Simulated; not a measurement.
## Ag(100) / 1 layer Ir(100) / Ag(100): resistance against film thickness

Wanted: interface resistance and thickness dependence for Ag(100) / 1 layer Ir(100) / Ag(100).

Main program and level: unnamed code; plane-wave DFT, PBE, PAW files; ballistic transport by layer matching (Landauer), zero bias.

### 1. The starting structure

The cell holds 9 atoms: 8 Ag and 1 Ir. Cell: a = 2.889 Å, b = 2.889 Å, c = 18.155 Å, α = 85.4°, β = 85.4°, γ = 90.0°. It derives from Ag and Ir. Regions: lead, 8 atoms (8 Ag); films, 1 atom (1 Ir). The structure is stacked along c, and the current runs across the ab planes.

### 2. With 1 layer

The film is laid into the lead at the lead's in-plane lattice, and the cell closes on the lead's own image. The mesh across the current, 26×26, is finer than the density's, because channels open and close sharply across the zone. Energies from -1 to 1 eV in steps of 0.036 eV cover the slope of the Fermi function at 300 K, so the program can form a conductance.

Input file input.yaml:

```yaml
crystal:
  lattice:
    - [2.8893797293, 0.0, 0.0]
    - [0.0, 2.8893797293, 0.0]
    - [1.4446898646, 1.4446898646, 18.0396093336]
  atoms:
    - { symbol: Ag, position: [0.9716859168, 0.9716859168, 0.0566281664] }
    - { symbol: Ag, position: [0.4150577503, 0.4150577503, 0.1698844993] }
    - { symbol: Ag, position: [0.8584295839, 0.8584295839, 0.2831408322] }
    - { symbol: Ag, position: [0.3018014174, 0.3018014174, 0.3963971651] }
    - { symbol: Ir, position: [0.75, 0.75, 0.5] }
    - { symbol: Ag, position: [0.1981985826, 0.1981985826, 0.6036028349] }
    - { symbol: Ag, position: [0.6415704161, 0.6415704161, 0.7168591678] }
    - { symbol: Ag, position: [0.0849422497, 0.0849422497, 0.8301155007] }
    - { symbol: Ag, position: [0.5283140832, 0.5283140832, 0.9433718336] }
kpoints:
  mp_grid: { grid: [13, 13, 2] }
hamiltonian:
  xc: pbe
scf:
  occupations: { method: fermi_dirac, width: 0.1 }
output:
  transmission: { leads: [[0, 1]], kmesh: [26, 26], e_range: [-1.0, 1.0], de: 0.036 }
  write_potential: true
  write_density: true
  volumetric_format: npy
  elf: true
```

Started as:

```bash
> dft run input.yaml --threads 4 --pin off --max-ram 8192MiB --backend cpu --events-out ev --progress --plain --runs-dir out
```

Numbers of over 12 decimals in the logs are rounded to 6 here.

What it wrote:

```text
Warning: crystal.symmetry: narrowed to the stabiliser of the k-point mesh — unitary ops 16 → 4; excluded 12 operations that carry a point of the 13×13×2 mesh (shift [0, 0, 0]) off the mesh (the run samples exactly the mesh kpoints.mp_grid names, as under crystal.symmetry.detect: false, and its converged state has the mesh's symmetry, not the crystal's; ε∞, the Born charges and the force constants of a linear response (`dielectric:` by the response, `phonons.method: dfpt`) are averaged over those of the crystal's operations that the state keeps within a tolerance, where `mesh_tensors`, `unaveraged_element` or `gamma_mean_max_change_ev_ang2` stands beside them; [rest of the remark cut]
Engine: dft, aarch64-unknown-linux-gnu
Pseudopotentials: kind: paw
Pseudopotential: Ag, paw, valence charge 19, recommended cutoff 420 eV (normal), Ag.paw
Pseudopotential: Ir, paw, valence charge 17, recommended cutoff 420 eV (normal), Ir.paw
Functional definition: PBE
  parameter kappa = 0.804
  parameter beta = 0.066725
  exchange = pbe_x(kappa = kappa, mu = beta*pi^2/3)
  correlation = pbe_c(beta = beta)
Crystal: 9 atoms, lattice volume = 150.604 Å³
Basis set: ecut = 420 eV, 2929 PW (Γ)
Bands: 102, of which v1, the nominal top of the filled ones, is band 85 counted from 1 (84 counted from 0)
Symmetry: 4 space group operations
k-points: 98 of 338
Non-local potential: Ag, projectors of the file, l = 0: 3, l = 1: 2, l = 2: 2, l = 3: 1
Non-local potential: Ir, projectors of the file, l = 0: 3, l = 1: 2, l = 2: 2, l = 3: 1
PAW form: soft (Blöchl's): semilocal exchange-correlation on the pseudo side does not see the compensation charge
PAW one-centre angular grid: Ag, 590 points (default); XC on 64 Gauss nodes
PAW one-centre angular grid: Ir, 590 points (default); XC on 64 Gauss nodes
Initial density: superposition of atomic densities (neutral atoms: chi_scale 0, normalization atom), corrected by the library's trained network
Initial wavefunctions: pseudopotential atomic-orbital guess
Functional: x = pbe(κ = 0.804, μ = 0.219515), c = pbe(β = 0.066725)
SCF iter   1: F=—  HF=-72658.456283 eV  |F-HF|=—  |Δ(HF+E_count)|=         —  Δρ=7.37e-3  dr2=1.05e0  ethr=1.77e-3  ⟨swp⟩=4.8  Hψ=29781  notcnv=0  defer=481
preconditioner: auto → Kerker (q_TF=auto, 2.781 Å⁻¹)  [metal: Δε(μ)=0.002 eV  Ē_g=10.649 eV  σ=0.100 eV  W_gap=0.01  n_scr=54 (ndim 8)  ℏωp=29.8 eV  f_vac=0.000  D(μ)=5.42/eV (n_scr^D=46)]
SCF iter   2: F=—  HF=-72658.446952 eV  |F-HF|=—  |Δ(HF+E_count)|=   9.33e-3  Δρ=3.92e-3  dr2=4.31e-1  ethr=6.22e-4  ⟨swp⟩=1.0  Hψ=11564  notcnv=0  defer=534
SCF iter   3: F=—  HF=-72658.439375 eV  |F-HF|=—  |Δ(HF+E_count)|=   7.58e-3  Δρ=6.49e-4  dr2=2.03e-2  ethr=2.55e-4  ⟨swp⟩=1.0  Hψ=9283  notcnv=0  defer=534
SCF iter   4: F=—  HF=-72658.438815 eV  |F-HF|=—  |Δ(HF+E_count)|=   5.60e-4  Δρ=2.52e-4  dr2=1.64e-3  ethr=1.20e-5  ⟨swp⟩=1.0  Hψ=9283  notcnv=0  defer=534
SCF iter   5: F=—  HF=-72658.438755 eV  |F-HF|=—  |Δ(HF+E_count)|=   6.01e-5  Δρ=1.08e-4  dr2=2.61e-4  ethr=9.69e-7  ⟨swp⟩=1.0  Hψ=9284  notcnv=0  defer=534
SCF iter   6: F=—  HF=-72658.438744 eV  |F-HF|=—  |Δ(HF+E_count)|=   1.10e-5  Δρ=4.80e-5  dr2=2.87e-5  ethr=1.54e-7  ⟨swp⟩=1.0  Hψ=9283  notcnv=0  defer=534
SCF iter   7: F=—  HF=-72658.438712 eV  |F-HF|=—  |Δ(HF+E_count)|=   3.22e-5  Δρ=1.79e-5  dr2=3.40e-6  ethr=1.70e-8  ⟨swp⟩=1.3  Hψ=9322  notcnv=0  defer=534
SCF iter   8: F=—  HF=-72658.438712 eV  |F-HF|=—  |Δ(HF+E_count)|=   2.43e-7  Δρ=5.44e-6  dr2=1.76e-7  ethr=2.01e-9  ⟨swp⟩=1.3  Hψ=9311  notcnv=0  defer=534
SCF iter   9: F=-72658.438712 eV  HF=-72658.438712 eV  |F-HF|=1.24e-8  |Δ(HF+E_count)|=   1.02e-8  Δρ=1.49e-6  dr2=1.45e-8  ethr=5.92e-11  ⟨swp⟩=7.7  Hψ=31242  notcnv=0
SCF 1 converged in 9 iterations: F = -72658.438712 eV  dr2 = 1.45e-8
  greatest PAW one-centre occupation: 1.000 electrons in one spin orbital (limit 2), on the Ag atom at site 5 (counted from 0), in its partial waves of l = 0
transmission: 443 of 4392 steps passed
transmission: 883 of 4392 steps passed
[...]
transmission: 4392 of 4392 steps passed
SCF converged after 9 iterations
Free energy (F): -72658.438712 eV
Harris-Foulkes:  -72658.438712 eV  (|F-HF|=1.24e-8)
Internal energy: -72658.277571 eV  (E = F + TS)
E sigma→0 (E₀):  -72658.358141 eV
Entropy (-TS):   -0.161141 eV (-17.905 meV/atom)
Fermi energy:    18.060988 eV
--- Per-component energies (eV) ---
  E_band       = -1961.830402
  E_kinetic    = 4843.483902
  E_local      = -18639.461986  (includes V_loc(G=0)·N_el)
  E_nonlocal   = 711.989607
  E_hartree    = 8411.863123
  E_xc         = -1748.202417
  E_vxc        = -2181.129113  (∫ρ·V_xc dr)
  E_paw        = -40437.569970  (= ΣΔE_a)
  E_vpaw       = -3520.440785  (= ΣTr[D̂ρ^β])
  E_aug_tail   = 0.002658  (compensation charges beyond the density's cutoff)
  E_ewald      = -25800.382487
  E_smearing   = -0.161141  (= −TS)
  E_closure    = -0.000000  (closes the sum)
  Σ components = -72658.438712   (vs F -72658.438712, Δ=0.00e0)
--- Band table (eV; the first three rows and the last of 98) ---
  k-point 0: bands = [... 81 lower, 15.1698, 15.4771, 16.0631, 16.9320, 17.8677, 17.8684, 18.4861, 19.0280, ... 13 higher]
  k-point 1: bands = [... 81 lower, 15.1422, 15.1425, 16.3052, 17.6712, 17.8677, 17.8684, 17.8799, 18.4861, ... 13 higher]
  k-point 2: bands = [... 81 lower, 15.1606, 15.7259, 16.2596, 17.0787, 17.6236, 17.8944, 18.4006, 19.3241, ... 13 higher]
  k-point 97: bands = [... 81 lower, 19.6328, 19.6329, 19.9489, 21.1414, 21.2647, 21.5729, 21.8678, 23.6242, ... 13 higher]
--- Transmission ---
  basis      : 69 plane waves across, 24 finite elements along
  points     : 183, standing for a mesh of 26 x 26
  filling    : by the input's occupations and mesh, since the crystals that have channels conduct as metals do. If one of these is a semiconductor, that mesh has misplaced its level
  energies   : 56 from -1.000000 to 0.980000 eV about the Fermi level, 0.036000 eV apart; the leads are filled to 0.000000 eV, and channels, transmission and decay are at 0.008000 eV
  crystal 0  : Ag1, at the sites [0, 1], period 2.0431 Å, over 16.34 Å; its Hamiltonian steps by up to 16.8 meV
    offset         : up to 0.0000 Å between an atom of the period and one for which it stands
    filled         : 44.7 meV over the level at which it is neutral
    channels       : 9.245562e-1 a spin
    conductance    : 8.5707e14 S/m² at 300 K; may be off by some 0.0 % by where its bands' edges are placed, 4.6 % from the k-mesh, 0.7 % from the distance to neutral
    slowest decay  : 0.0553 /Å at (0.5000, 0.2308)
  junction   : crystal 0 to crystal 0, 0.70 to 16.69 Å
    transmission   : 5.085969e-1 a spin
    conductance    : 4.7314e14 S/m² at 300 K (4.7552e14 on every other point, 4.7170e14 on every other energy)
    error estimate : 0.3 % from the energy spacing and 0.0 % from band edges of the leads and from resonances (wavevectors taken as independent; lower de), 7.3 % from the k-mesh, 11.1 % from the steps of its leads' Hamiltonians or their offsets (lay more layers), 4.5 % from the distance to neutral
    resistance     : 9.4678e-4 Ω µm² beyond half of each lead's own
```

Run time: 2.9 min. Hardware: 4 threads of Arm Neoverse V2, shared host; peak memory 1.2 GiB.

The column dr2 measures how far the density is from self-consistency, as an energy; F and HF (Harris–Foulkes) agree once it is small.

Numbers from this step:

* free energy: -72658.4387 eV
* energy at zero smearing: -72658.3581 eV
* Fermi energy: 18.06 eV
* cell area: 8.349 Å²
* step of the lead's potential: 16.8 meV
* ballistic conductance of the lead: 8.57e14 S/m²
* estimated errors of the lead's conductance: 0, 4.6, 0.7 % (band edges, k-mesh, distance from neutral)
* lead conductance per cell: 0.9235 G₀
* conductance of the junction: 4.73e14 S/m²
* junction conductance per cell: 0.5098 G₀
* estimated errors of the junction's conductance: 0.3, 0, 7.3, 11.1, 4.5 % (energy step, band edges, k-mesh, leads' steps, distance from neutral)
* area resistance that the stack adds (contact term taken off, spin by spin): 0.9468 fΩ m²

Per spin. The transmission, zone mean by energy, zero at the Fermi level:

```csv
energy (eV),"transmission, zone mean"
-1.000,0.466
-0.964,0.453
-0.892,0.456
-0.856,0.451
-0.784,0.453
-0.748,0.442
-0.676,0.464
-0.640,0.458
-0.568,0.442
-0.532,0.433
-0.460,0.416
-0.424,0.404
-0.352,0.477
-0.316,0.488
-0.244,0.485
-0.208,0.479
-0.136,0.471
-0.100,0.476
-0.028,0.487
0.008,0.509
0.080,0.578
0.116,0.617
0.188,0.669
0.224,0.676
0.296,0.695
0.332,0.707
0.404,0.713
0.440,0.720
0.512,0.735
0.548,0.745
0.620,0.762
0.656,0.766
0.728,0.785
0.764,0.790
0.836,0.798
0.872,0.800
0.944,0.800
0.980,0.798
```

Per spin. Table of open channels, zone mean, lead by energy, zero at the Fermi level:

```csv
energy (eV),"open channels, zone mean, lead"
-1.000,0.800
-0.928,0.812
-0.856,0.818
-0.784,0.818
-0.712,0.842
-0.676,0.842
-0.604,0.859
-0.532,0.883
-0.460,0.889
-0.388,0.877
-0.316,0.901
-0.244,0.913
-0.172,0.913
-0.100,0.913
-0.028,0.913
0.008,0.925
0.080,0.936
0.152,0.942
0.224,0.960
0.296,0.936
0.368,0.960
0.440,0.936
0.512,0.960
0.584,0.960
0.656,0.960
0.692,0.948
0.764,0.972
0.836,0.960
0.908,0.972
0.980,0.990
```

Transmission over k1 and k2. At 0.0080 eV from the Fermi level.

Ten even steps from '_' (0.00) to '@' (1.00):
```
____________________..--__@@__--..__________________
______**::____________@@..@@..@@____________::**____
____**@@__::::::--##**__::@@::__**##--::::::__@@**__
____::__@@@@@@%%%%**==....@@....==**%%%%@@@@@@__::__
______::@@%%%%%%%%##++--__@@__--++##%%%%%%%%@@::____
______::@@%%%%@@@@%%%%****@@****%%%%@@@@%%%%@@::____
______::%%%%@@@@@@@@@@@@@@@@@@@@@@@@@@@@@@%%%%::____
--____--%%%%@@@@@@@@@@@@@@@@@@@@@@@@@@@@@@%%%%--____
**____##**##%%@@@@@@%%__##@@##__%%@@@@@@%%##**##____
##..__**==++%%@@@@%%__**%%@@%%**__%%@@@@%%++==**__..
__--@@__..--**@@@@__**%%%%@@%%%%**__@@@@**--..__@@--
____..::..__**@@@@##%%%%@@@@@@%%%%##@@@@**__..::..__
__@@@@@@@@@@@@@@@@@@@@@@@@@@@@@@@@@@@@@@@@@@@@@@@@@@
____..::..__**@@@@##%%%%@@@@@@%%%%##@@@@**__..::..__
__--@@__..--**@@@@__**%%%%@@%%%%**__@@@@**--..__@@--
##..__**==++%%@@@@%%__**%%@@%%**__%%@@@@%%++==**__..
**____##**##%%@@@@@@%%__##@@##__%%@@@@@@%%##**##____
--____--%%%%@@@@@@@@@@@@@@@@@@@@@@@@@@@@@@%%%%--____
______::%%%%@@@@@@@@@@@@@@@@@@@@@@@@@@@@@@%%%%::____
______::@@%%%%@@@@%%%%****@@****%%%%@@@@%%%%@@::____
______::@@%%%%%%%%##++--__@@__--++##%%%%%%%%@@::____
____::__@@@@@@%%%%**==....@@....==**%%%%@@@@@@__::__
____**@@__::::::--##**__::@@::__**##--::::::__@@**__
______**::____________@@..@@..@@____________::**____
____________________..--__@@__--..__________________
________________--**##__________##**--______________
```
Columns: k1 (b1) from -0.5 to 0.462; rows upwards: k2 (b2) from -0.5 to 0.462.

Open channels over k1 and k2. At 0.0080 eV from the Fermi level.

Ten even steps from '0' (0.00) to '9' (2.00):
```
00005555555555555555555000
00055555555555555555555500
00555555555555555555555550
05555555555555555555555555
05555555555555555555555555
05555555555555555555555555
05555555555555555555555555
95555555555555555555555555
95555555555555555555555555
95555555555555555555555555
05555555555555555555555555
05555555555555555555555555
05555555555555555555555555
05555555555555555555555555
05555555555555555555555555
95555555555555555555555555
95555555555555555555555555
95555555555555555555555555
05555555555555555555555555
05555555555555555555555555
05555555555555555555555555
05555555555555555555555555
00555555555555555555555550
00055555555555555555555500
00005555555555555555555000
00000000999000009990000000
```
Columns: k1 (b1) from -0.5 to 0.462; rows upwards: k2 (b2) from -0.5 to 0.462.

ELF in the ca plane at fractional y = 0.085, with atoms of Ag within 0.2 Å of it. It is the smooth field of the valence electrons, not physical close to the nuclei.

Ten even steps from '0' (0.16) to '9' (0.77), each cell a mean:
```
15873000001454100001122110220000000466300000
03542000000354100001122110000000000122000000
00110000000122000001122110000000000000000000
00000001100000001210111100110000000000000000
00000001100000003541011003541000000121000000
01210001100000003552000015773000001465200000
14641000000010002431000015874000002698400000
26873000000232000110111103653000002698500000
```
Columns run along c (18.2 Å), rows up along a (2.9 Å). Atoms in or near the plane, at fractional coordinates: Ag at (0.83, 0.08).

Electrostatic potential energy in the ca plane at fractional y = 0.085, with atoms of Ag within 0.2 Å of it. With pseudopotentials it is smooth inside the atoms' cores, unlike the true potential.

Ten even steps from '0' (-18 eV) to '9' (21 eV), each cell a mean:
```
61004899997323799999877898658999997301489999
84226999998423799999865799999999999755799999
98678998898756899899866899999999999988999999
99999987789988997568988898779999999989999999
99999986689999984236999984236999999756899999
87678987789999984126999972003899997312699999
73126999899878986336999972003899996000389999
61004899998545898778989984114899996100289999
```
Columns run along c (18.2 Å; values clipped at the 3rd and 97th percentile), rows up along a (2.9 Å). Atoms in or near the plane, at fractional coordinates: Ag at (0.83, 0.08).

Valence density in the ca plane at fractional y = 0.085, with atoms of Ag within 0.2 Å of it. It is the smooth field of the valence electrons, not physical close to the nuclei.

Values in e/Å³, 5 rows by 16 columns, each cell a mean:
```
 4  4  0  0  3  0  0  0  0  1  0  0  1  4  0  0
 1  1  0  0  1  0  0  0  1  0  0  0  0  0  0  0
 0  0  1  0  0  0  2  0  0  1  0  0  0  0  0  0
 1  1  0  0  0  0  3  0  0  7  2  0  1  6  0  0
 5  4  0  0  1  0  1  0  0  5  2  0  2 13  1  0
```
Columns run along c (18.2 Å), rows up along a (2.9 Å). Atoms in or near the plane, at fractional coordinates: Ag at (0.83, 0.08).

The lead's potential steps by 17 meV from period to period, small in itself. The program estimates the junction's conductance to 7.3 % from the k-mesh, 4.5 % from the leads' distance from neutral and 11 % from their steps.

By hand: 1/G − 1/G_lead = 1/0.4731 − 1/0.8571 = 0.947 fΩ m² with G in 10¹⁵ S/m².

### 3. With 3 layers, film layers 3

The stack now holds 3 film layers; the k-mesh follows the cell, and the energies span -0.27 to 0.27 eV.

System of this step: Ag(100) / 3 layers Ir(100) / Ag(100). The cell holds 11 atoms: 8 Ag and 3 Ir. Cell: a = 2.889 Å, b = 2.889 Å, c = 21.526 Å, α = 86.2°, β = 86.2°, γ = 90.0°. It derives from Ag and Ir. Regions: lead, 8 atoms (8 Ag); films, 3 atoms (3 Ir). The structure is stacked along c, and the current runs across the ab planes.

Input file input.yaml:

```yaml
crystal:
  lattice:
    - [2.8893797293, 0.0, 0.0]
    - [0.0, 2.8893797293, 0.0]
    - [1.4446898646, 1.4446898646, 21.4292280009]
  atoms:
    - { symbol: Ag, position: [0.9761645637, 0.9761645637, 0.0476708727] }
    - { symbol: Ag, position: [0.428493691, 0.428493691, 0.1430126181] }
    - { symbol: Ag, position: [0.8808228183, 0.8808228183, 0.2383543635] }
    - { symbol: Ag, position: [0.3331519456, 0.3331519456, 0.3336961089] }
    - { symbol: Ir, position: [0.7895443395, 0.7895443395, 0.420911321] }
    - { symbol: Ir, position: [0.25, 0.25, 0.5] }
    - { symbol: Ir, position: [0.7104556605, 0.7104556605, 0.579088679] }
    - { symbol: Ag, position: [0.1668480544, 0.1668480544, 0.6663038911] }
    - { symbol: Ag, position: [0.6191771817, 0.6191771817, 0.7616456365] }
    - { symbol: Ag, position: [0.071506309, 0.071506309, 0.8569873819] }
    - { symbol: Ag, position: [0.5238354363, 0.5238354363, 0.9523291273] }
kpoints:
  mp_grid: { grid: [13, 13, 2] }
hamiltonian:
  xc: pbe
scf:
  occupations: { method: fermi_dirac, width: 0.1 }
output:
  transmission:
    leads: [[0, 1]]
    kmesh: [26, 26]
    e_range: [-0.27, 0.27]
    de: 0.036
  write_potential: true
  write_density: true
  volumetric_format: npy
```

What it wrote:

```text
[...]
Crystal: 11 atoms, lattice volume = 178.902 Å³
Basis set: ecut = 420 eV, 3507 PW (Γ)
Bands: 122, of which v1, the nominal top of the filled ones, is band 102 counted from 1 (101 counted from 0)
Symmetry: 4 space group operations
k-points: 98 of 338
[...]
--- Transmission ---
  basis      : 69 plane waves across, 30 finite elements along
  points     : 183, standing for a mesh of 26 x 26
[...]
filled         : 43.5 meV over the level at which it is neutral
    channels       : 9.245562e-1 a spin
[...]
slowest decay  : 0.0382 /Å at (0.5000, 0.2308)
  junction   : crystal 0 to crystal 0, 0.70 to 20.08 Å
    transmission   : 5.806508e-1 a spin
[...]
resistance     : 7.0754e-4 Ω µm² beyond half of each lead's own
[key lines of the parts left out:]
SCF converged after 11 iterations
Free energy (F): -96529.032039 eV
Fermi energy:    19.265379 eV
```

Elapsed: 96 s, on 4 threads; peak memory 1.6 GiB; 6 min of CPU time.

Numbers from this step:

| Property | Result |
| --- | --- |
| free energy | -96529.0320 eV |
| energy at zero smearing | -96528.9495 eV |
| Fermi energy | 19.27 eV |
| step of the lead's potential | 18.7 meV |
| lead conductance per cell | 0.9232 G₀ |
| conductance of the junction | 5.33e14 S/m² |
| junction conductance per cell | 0.5748 G₀ |
| estimated errors of the junction's conductance | 0.3, 0, 6.9, 7.5, 0.5 % (energy step, band edges, k-mesh, leads' steps, distance from neutral) |
| area resistance that the stack adds (contact term taken off, spin by spin) | 0.7075 fΩ m² |

Per spin. The transmission, zone mean by energy, zero at the Fermi level:

```csv
energy (eV),"transmission, zone mean"
-0.270,0.523
-0.234,0.517
-0.198,0.546
-0.162,0.571
-0.126,0.581
-0.090,0.582
-0.054,0.579
-0.018,0.576
0.018,0.581
0.054,0.573
0.090,0.553
0.126,0.534
0.162,0.516
0.198,0.521
0.234,0.501
0.270,0.495
```

The conductance of the junction is 5.3e14 S/m², 13 % over the 4.7e14 S/m² of the last finished run, no more than the error estimates, leads' steps apart, of 7.3 and 6.9 % together.

[end of part 1 of 3]

[Logs are printed without paths, hosts, clocks, repeated set-up lines and the standing remarks that a program may print on its own settings, such as how far it seeks lower states.]

[Hosts, paths, dates, database ids (printed as entryN), source tags and the programs' standing remarks are cut or masked in the printed files.]
